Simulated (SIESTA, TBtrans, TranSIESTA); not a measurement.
## Green-function transport: Ca(111) with the stacking steps - - -

Aim: how much does the transmission of Ca(111) with the stacking steps - - - hang on the level of theory, and what does each level cost? The current runs along the third cell vector; the first and last atoms are layers of the leads.

Method: PBE, numerical atomic orbitals (DZP), PseudoDojo norm-conserving files converted to PSML; other levels are named step by step, in the first sound run; inputs show where later runs differ, in SIESTA 5.4.2, TranSIESTA 5.4.2 and TBtrans 5.4.2.

## 1. The starting structure

The cell holds 15 atoms: 15 Ca. Its edges and angles: a = 3.903 Å, b = 3.903 Å, c = 47.805 Å, α = 90.0°, β = 90.0°, γ = 60.0°. Regions: left electrode layer, 3 atoms (3 Ca); scattering region, 9 atoms (9 Ca); right electrode layer, 3 atoms (3 Ca). The structure's axis is c.

Structure file:

```xyz
15
Lattice="3.9032 0.0000 0.0000 1.9516 3.3803 0.0000 0.0000 0.0000 47.8046" Properties=species:S:1:pos:R:3 pbc="T T T"
Ca    0.0000    0.0000    1.5935
Ca    1.9516    1.1268    4.7805
Ca    3.9032    2.2535    7.9674
Ca    0.0000    0.0000   11.1544
Ca    1.9516    1.1268   14.3414
Ca    3.9032    2.2535   17.5284
Ca    1.9516    1.1268   20.7153
Ca    0.0000    0.0000   23.9023
Ca    3.9032    2.2535   27.0893
Ca    0.0000    0.0000   30.2762
Ca    1.9516    1.1268   33.4632
Ca    3.9032    2.2535   36.6502
Ca    0.0000    0.0000   39.8372
Ca    1.9516    1.1268   43.0241
Ca    3.9032    2.2535   46.2111
```

## 2. Bulk run of the lead

First the electrode alone: a periodic run of one principal layer, saved for the self-energies. Its Fermi level is the reference for all that follows.

Input file ELEC.fdf:

```
SystemLabel ELEC
NumberOfAtoms 3
NumberOfSpecies 1
%block ChemicalSpeciesLabel
  1 20 Ca
%endblock ChemicalSpeciesLabel
LatticeConstant 1.0 Ang
%block LatticeVectors
  3.903229 0.000000 0.000000
  1.951615 3.380296 0.000000
  0.000000 0.000000 9.560920
%endblock LatticeVectors
AtomicCoordinatesFormat Ang
%block AtomicCoordinatesAndAtomicSpecies
  0.000000 0.000000 1.593487 1
  1.951615 1.126765 4.780460 1
  3.903229 2.253531 7.967434 1
%endblock AtomicCoordinatesAndAtomicSpecies
XC.Functional GGA
XC.Authors PBE
PAO.BasisSize DZP
PAO.EnergyShift 0.01 Ry
PAO.SplitNorm 0.15
Mesh.Cutoff 300 Ry
ElectronicTemperature 300 K
Spin non-polarized
MaxSCFIterations 200
SCF.MustConverge true
SCF.DM.Tolerance 0.0001
SCF.H.Tolerance 0.001 eV
SCF.Mixer.Method Pulay
SCF.Mixer.Weight 0.05
SCF.Mixer.History 10
WriteMullikenPop 1
%block kgrid.MonkhorstPack
  8 0 0 0.0
  0 8 0 0.0
  0 0 10 0.0
%endblock kgrid.MonkhorstPack
Diag.ParallelOverK true
TS.HS.Save true
TS.DE.Save true
```

Run with:

```bash
$ OMP_NUM_THREADS=1 mpirun -n 4 siesta ELEC.fdf > dzp.lead.out
```

Log:

```text
[set-up: chosen lines alone; mixer, timer, moment and ruler lines and repeats of a warning are left out throughout]
                           *  WELCOME TO SIESTA  *
reinit: Reading from file ELEC.fdf
reinit: System Label: ELEC
Semicore shell(s) with  8 electrons included in the valence for Ca
%block PAO.Basis                 # Define Basis set
# WARNING: This information might be incomplete!
Ca                    4                    # Species label, number of l-shells
 n=3   0   1                         # n, l, Nzeta
   3.189
   1.000
 n=4   0   2                         # n, l, Nzeta
   8.412      6.393
   1.000      1.000
 n=3   1   1                         # n, l, Nzeta
   3.626
   1.000
 n=4   1   1                         # n, l, Nzeta
   8.412
   1.000
%endblock PAO.Basis
siesta: System type = bulk
initatomlists: Number of atoms, orbitals, and projectors:      3    27    54
redata: Spin configuration                          = none
redata: Mesh Cutoff                                 =   300.0000 Ry
redata: Max. number of SCF Iter                     =      200
Total number of electrons:    30.000000
siesta: k-grid: Number of k-points = 360
Attempting to read DM from file... Failed...
InitMesh: MESH = 36 x 36 x 100 = 129600
InitMesh: Mesh cutoff (required, used) =   300.000   302.345 Ry
[...]
iscf     Eharris(eV)        E_KS(eV)     FreeEng(eV)     dDmax    Ef(eV) dHmax(eV)
   scf:    1    -3149.948983    -3156.139180    -3156.144256  0.453976 -3.015260  2.284363
   scf:    2    -3156.177379    -3156.158341    -3156.163428  0.010635 -3.021040  2.142447
   scf:    3    -3156.401813    -3156.292392    -3156.297595  0.144338 -3.104606  0.026425
   scf:    4    -3156.287525    -3156.290177    -3156.295389  0.018648 -3.119076  0.280747
   scf:    5    -3156.294271    -3156.292403    -3156.297604  0.016437 -3.110734  0.015495
   scf:    6    -3156.292416    -3156.292410    -3156.297611  0.000825 -3.110572  0.002522
mix: Pulay -- inversion failed, > SVD [rank/size] 3 / 5
   scf:    7    -3156.292410    -3156.292410    -3156.297611  0.000156 -3.110487  0.000029
   scf:    8    -3156.292410    -3156.292410    -3156.297611  0.000001 -3.110486  0.000026
SCF Convergence by DM+H criterion
max |DM_out - DM_in|         :     0.0000007185
max |H_out - H_in|      (eV) :     0.0000261075
SCF cycle converged after 8 iterations
[...]
siesta: E_KS(eV) =            -3156.2924
[...]
Max    0.000479    constrained
[...]
siesta: Final energy (eV):
siesta:  Band Struct. =    -806.712752
siesta:       Kinetic =    1058.421541
siesta:       Hartree =     788.598043
siesta:         Edftu =       0.000000
siesta:       Eso     =       0.000000
siesta:    Ext. field =       0.000000
siesta:         Exch. =    -551.104997
siesta:         Corr. =     -40.062578
siesta:     Bulk bias =       0.000000
siesta:   Exch.-corr. =    -591.167575
siesta:  Ion-electron =   -2885.791706
siesta:       Ion-ion =   -1526.352713
siesta:       Ekinion =       0.000000
siesta: D3 dispersion =       0.000000
siesta:         Total =   -3156.292410
siesta:         Fermi =      -3.110486
[...]
WARNING: BASIS_ENTHALPY and BASIS_HARRIS_ENTHALPY files are deprecated. They will be removed in future releases.
[...]
Mulliken Atomic Populations:
Atom #   charge [q] valence [e]  Species
     1     0.000008    9.999992  Ca
     2    -0.000016   10.000016  Ca
     3     0.000008    9.999992  Ca
--------------------
 Total    -0.000000
[...]
Job completed
Job completed
```

It took 5.9 s on 4 MPI ranks of Intel Xeon at 2.70GHz, shared host; peak memory 0.69 GiB.

Numbers from this step:

* free energy: -3156.2976 eV
* Fermi energy: -3.110 eV
* orbitals: 27
* largest coupling past the next principal layer: 0 eV

SIESTA lists orbital radii in bohr. The longest on the lead's atoms, 8.41 bohr, is 4.45 Å, so two such orbitals overlap up to 8.90 Å; the nearest atoms of layers two apart are 12.95 Å apart. The projectors of the pseudopotentials let the Hamiltonian reach a little farther than the overlap.

A principal layer may touch only the next one. The stored Hamiltonian has no element past the next layer.

## 3. Self-consistent junction, 0 V, case PBE, DZP

This step: PBE, numerical atomic orbitals (DZP), PseudoDojo norm-conserving files converted to PSML; open system by non-equilibrium Green functions (TranSIESTA 5.4.2).

Now the junction itself. A periodic cycle gives a start, then the density is found from Green functions with open boundaries, summed on a complex contour that starts below the deepest valence shell.

Input file DEV.fdf:

```
SystemLabel DEV
NumberOfAtoms 15
NumberOfSpecies 1
%block ChemicalSpeciesLabel
  1 20 Ca
%endblock ChemicalSpeciesLabel
LatticeConstant 1.0 Ang
%block LatticeVectors
  3.903229 0.000000 0.000000
  1.951615 3.380296 0.000000
  0.000000 0.000000 47.804602
%endblock LatticeVectors
AtomicCoordinatesFormat Ang
%block AtomicCoordinatesAndAtomicSpecies
  0.000000 0.000000 1.593487 1
  1.951615 1.126765 4.780460 1
  3.903229 2.253531 7.967434 1
  0.000000 0.000000 11.154407 1
  1.951615 1.126765 14.341381 1
  3.903229 2.253531 17.528354 1
  1.951615 1.126765 20.715328 1
  0.000000 0.000000 23.902301 1
  3.903229 2.253531 27.089275 1
  0.000000 0.000000 30.276248 1
  1.951615 1.126765 33.463222 1
  3.903229 2.253531 36.650195 1
  0.000000 0.000000 39.837169 1
  1.951615 1.126765 43.024142 1
  3.903229 2.253531 46.211116 1
%endblock AtomicCoordinatesAndAtomicSpecies
XC.Functional GGA
XC.Authors PBE
PAO.BasisSize DZP
PAO.EnergyShift 0.01 Ry
PAO.SplitNorm 0.15
Mesh.Cutoff 300 Ry
ElectronicTemperature 300 K
Spin non-polarized
MaxSCFIterations 200
SCF.MustConverge true
SCF.DM.Tolerance 0.002
SCF.H.Tolerance 0.03 eV
TS.SCF.DM.Tolerance 0.0001
TS.SCF.H.Tolerance 2.205e-04 Ry
SCF.Mixer.Method Pulay
SCF.Mixer.Weight 0.05
SCF.Mixer.History 10
WriteMullikenPop 1
%block kgrid.MonkhorstPack
  8 0 0 0.0
  0 8 0 0.0
  0 0 2 0.0
%endblock kgrid.MonkhorstPack
%block TS.Elecs
  Left
  Right
%endblock TS.Elecs
%block TS.Elec.Left
  HS ELEC.TSHS
  DM-init bulk
  chemical-potential Left
  semi-inf-direction -A3
  electrode-position 1
  bulk true
  Eta 0.0001 eV
  Out-of-core true
  tbt.Out-of-core false
%endblock TS.Elec.Left
%block TS.Elec.Right
  HS ELEC.TSHS
  DM-init bulk
  chemical-potential Right
  semi-inf-direction +A3
  electrode-position end -1
  bulk true
  Eta 0.0001 eV
  Out-of-core true
  tbt.Out-of-core false
%endblock TS.Elec.Right
%block TS.ChemPots
  Left
  Right
%endblock TS.ChemPots
%block TS.ChemPot.Left
  mu V/2
  contour.eq
    begin
      C-Left
      T-Left
    end
%endblock TS.ChemPot.Left
%block TS.Contour.C-Left
  part circle
  from -70.0 eV + V/2 to -10 kT + V/2
  points 40
  method g-legendre
%endblock TS.Contour.C-Left
%block TS.Contour.T-Left
  part tail
  from prev to inf
  points 10
  method g-fermi
%endblock TS.Contour.T-Left
%block TS.ChemPot.Right
  mu -V/2
  contour.eq
    begin
      C-Right
      T-Right
    end
%endblock TS.ChemPot.Right
%block TS.Contour.C-Right
  part circle
  from -70.0 eV - V/2 to -10 kT - V/2
  points 40
  method g-legendre
%endblock TS.Contour.C-Right
%block TS.Contour.T-Right
  part tail
  from prev to inf
  points 10
  method g-fermi
%endblock TS.Contour.T-Right
TS.Elecs.Neglect.Principal true
TS.Contours.Eq.Pole 2.5 eV
%block TS.Contours.nEq
  neq
%endblock TS.Contours.nEq
%block TS.Contour.nEq.neq
  part line
  from -|V|/2 - 5 kT to |V|/2 + 5 kT
  delta 0.02 eV
  method mid-rule
%endblock TS.Contour.nEq.neq
Diag.ParallelOverK true
SaveElectrostaticPotential true
DM.UseSaveDM true
SolutionMethod transiesta
TS.Voltage 0 eV
TS.SCF.dQ.Converge false
TS.Contours.nEq.Eta 0.005 eV
```

Run with:

```bash
$ OMP_NUM_THREADS=1 mpirun -n 4 siesta DEV.fdf > dzp.scf0.out
```

Log:

```text
[set-up: chosen lines alone; mixer, timer, moment and ruler lines and repeats of a warning are left out throughout]
                           *  WELCOME TO SIESTA  *
reinit: Reading from file DEV.fdf
reinit: System Label: DEV
Semicore shell(s) with  8 electrons included in the valence for Ca
# WARNING: This information might be incomplete!
siesta: System type = bulk
initatomlists: Number of atoms, orbitals, and projectors:     15   135   270
redata: Spin configuration                          = none
redata: Mesh Cutoff                                 =   300.0000 Ry
redata: Max. number of SCF Iter                     =      200
Total number of electrons:   150.000000
siesta: k-grid: Number of k-points = 77
Electrode: Left has very few k-points in the semi-infinite direction, at least 20 is recommended.
ts: Voltage                                         =    0.0000 Volts
ts: Electronic temperature                          =  300.000000 K
ts: Solution method                                 =    BTD
ts:           >> Electrodes <<
ts: >> Left
ts:   Semi-infinite direction for electrode         = negative wrt. E3
ts:   Chemical shift                                =    0.000000 eV
ts:   Electronic temperature                        =  300.000000 K
ts:   Bulk H, S in electrode region                 =    T
ts: >> Right
ts:   Semi-infinite direction for electrode         = positive wrt. E3
ts:   Chemical shift                                =    0.000000 eV
ts:   Electronic temperature                        =  300.000000 K
ts:   Bulk H, S in electrode region                 =    T
ts:            >> Residual contour <<
ts:    Number of poles                              =   16
ts:          >> Equilibrium contour <<
 Left principal cell is perfect!
 Right principal cell is perfect!
Attempting to read DM, EDM from TSDE file... Failed...
Attempting to read DM from file... Failed...
transiesta: Initialization run using siesta
InitMesh: MESH = 36 x 36 x 500 = 648000
InitMesh: Mesh cutoff (required, used) =   300.000   302.345 Ry
[...]
iscf     Eharris(eV)        E_KS(eV)     FreeEng(eV)     dDmax    Ef(eV) dHmax(eV)
   scf:    1   -15749.762619   -15780.703471   -15780.725619  0.457943 -3.013734  3.883818
   scf:    2   -15780.096264   -15780.561678   -15780.583972  0.040624 -3.068404  7.399252
   scf:    3   -15779.741717   -15780.609695   -15780.631795  0.054637 -3.023825  9.974155
   scf:    4   -15781.656950   -15781.170895   -15781.192808  0.120274 -3.316468  8.693182
   scf:    5   -15781.551551   -15781.471802   -15781.493613  0.055012 -3.445091  0.861061
   scf:    6   -15781.475895   -15781.475247   -15781.497035  0.007259 -3.455995  0.118593
   scf:    7   -15781.475268   -15781.475317   -15781.497093  0.002022 -3.457963  0.142227
   scf:    8   -15781.475442   -15781.475425   -15781.497196  0.001167 -3.458710  0.088663
   scf:    9   -15781.475473   -15781.475461   -15781.497223  0.000893 -3.462435  0.050346
   scf:   10   -15781.469428   -15781.473428   -15781.495189  0.007593 -3.462234  0.552491
   scf:   11   -15781.473844   -15781.475332   -15781.497062  0.008964 -3.480172  0.163483
   scf:   12   -15781.475536   -15781.475534   -15781.497269  0.001974 -3.478577  0.004732
SCF Convergence by DM+H criterion
max |DM_out - DM_in|         :     0.0019736634
max |H_out - H_in|      (eV) :     0.0047319185
SCF cycle converged after 12 iterations
[...]
*  WELCOME TO TRANSIESTA  *
[...]
transiesta: Initializing bulk DM in electrodes.
[...]
transiesta: Charge distribution, target =    150.00000
Total charge                  [Q]  :    150.00104
Device                        [D]  :     89.77570
Left                          [E1] :    29.77699
Left                 / device [C1] :     0.22444
Right                         [E2] :    29.77699
Right                / device [C2] :     0.22391
Other                         [O]  :      0.22301
Excess charge                [dQ]  :  1.04177E-03
ts-q:         D        E1        C1        E2        C2         dQ
ts-q:    89.742    29.777     0.225    29.777     0.218 -0.383E-01
[...]
iscf     Eharris(eV)        E_KS(eV)     FreeEng(eV)     dDmax    Ef(eV) dHmax(eV)
ts-scf:    1   -18440.413445   -18440.585415   -18440.585415  0.012484 -3.478577  1.068442
ts-q:    89.980    29.777     0.233    29.777     0.264  0.255E+00
ts-scf:    2   -18441.175184   -18441.519361   -18441.519361  0.056479 -3.478577  7.372073
ts-q:    89.782    29.777     0.228    29.777     0.222  0.962E-02
ts-scf:    3   -18439.670362   -18440.771820   -18440.771820  0.051959 -3.478577  0.716050
ts-q:    89.776    29.777     0.222    29.777     0.226  0.151E-02
ts-scf:    4   -18440.701904   -18440.742236   -18440.742236  0.004725 -3.478577  0.138333
ts-q:    89.776    29.777     0.224    29.777     0.224  0.111E-02
ts-scf:    5   -18440.730831   -18440.736742   -18440.736742  0.000933 -3.478577  0.041912
ts-q:    89.776    29.777     0.224    29.777     0.224  0.112E-02
ts-scf:    6   -18440.741557   -18440.739162   -18440.739162  0.000407 -3.478577  0.027314
ts-q:    89.776    29.777     0.224    29.777     0.224  0.664E-03
ts-scf:    7   -18440.730438   -18440.734887   -18440.734887  0.000155 -3.478577  0.007957
ts-q:    89.776    29.777     0.223    29.777     0.224  0.595E-03
ts-scf:    8   -18440.731011   -18440.732962   -18440.732962  0.000244 -3.478577  0.006147
ts-q:    89.777    29.777     0.223    29.777     0.223  0.417E-03
ts-scf:    9   -18440.726900   -18440.729965   -18440.729965  0.000340 -3.478577  0.001719
ts-q:    89.777    29.777     0.223    29.777     0.223  0.468E-03
ts-scf:   10   -18440.729529   -18440.729737   -18440.729737  0.000079 -3.478577  0.002575
SCF Convergence by DM+H criterion
max |DM_out - DM_in|         :     0.0000785815
max |H_out - H_in|      (eV) :     0.0025746675
     Q(TS) - Q(dev)          :     0.0004678712
SCF cycle converged after 10 iterations
[...]
siesta: E_KS(eV) =           -15781.4981
[...]
Max    0.015405    constrained
[...]
Max    0.014109    constrained
[...]
transiesta: Charge distribution, target =    150.00000
Total charge                  [Q]  :    150.00047
Device                        [D]  :     89.77664
Left                          [E1] :    29.77699
Left                 / device [C1] :     0.22340
Right                         [E2] :    29.77699
Right                / device [C2] :     0.22343
Other                         [O]  :      0.22301
Excess charge                [dQ]  :  4.67871E-04
[...]
siesta: Final energy (eV):
siesta:  Band Struct. =   -4089.910839
siesta:       Kinetic =    5292.264822
siesta:       Hartree =    3886.734192
siesta:         Edftu =       0.000000
siesta:       Eso     =       0.000000
siesta:    Ext. field =       0.000000
siesta:         Exch. =   -2755.550119
siesta:         Corr. =    -200.316065
siesta:     Bulk bias =       0.000000
siesta:   Exch.-corr. =   -2955.866185
siesta:  Ion-electron =  -14372.914718
siesta:       Ion-ion =   -7631.716237
siesta:       Ekinion =       0.000000
siesta: D3 dispersion =       0.000000
siesta:         Total =  -15781.498126
ts:         E-dN  =       0.000000
ts:     Band Stru =   -2452.133074
ts:       Kinetic =    3176.627583
ts:      Ion-elec =  -14916.509089
ts:         Total =  -18440.729737
siesta:         Fermi =      -3.478577
[...]
WARNING: BASIS_ENTHALPY and BASIS_HARRIS_ENTHALPY files are deprecated. They will be removed in future releases.
[...]
Mulliken Atomic Populations:
Atom #   charge [q] valence [e]  Species
     1     0.000008    9.999992  Ca
     2    -0.000129   10.000129  Ca
     3    -0.000076   10.000076  Ca
     4     0.003430    9.996570  Ca
     5     0.001125    9.998875  Ca
     6    -0.008398   10.008398  Ca
     7     0.003802    9.996198  Ca
     8     0.003850    9.996150  Ca
     9    -0.008412   10.008412  Ca
    10     0.001163    9.998837  Ca
    11     0.003121    9.996879  Ca
    12     0.000258    9.999742  Ca
    13    -0.000087   10.000087  Ca
    14    -0.000131   10.000131  Ca
    15     0.000008    9.999992  Ca
--------------------
 Total    -0.000468
[...]
Job completed
Job completed
```

The job ended after 45 s (4 MPI ranks; peak memory 0.87 GiB).

Numbers from this step:

```
orbitals                         : 135
excess charge of the open region : 4.68e-4 e
```

The open region is not held to a fixed charge; it ends 4.7e-4 electron over neutrality, which is small.

[end of part 1 of 3]

[Logs are printed without paths, hosts, clocks, repeated set-up lines and the standing remarks that a program may print on its own settings, such as how far it seeks lower states.]

[Hosts, paths, dates, database ids (printed as entryN), source tags and the programs' standing remarks are cut or masked in the printed files.]

[The hand estimate by Mott's formula is printed only where it lies within 25 % of the full integral.]
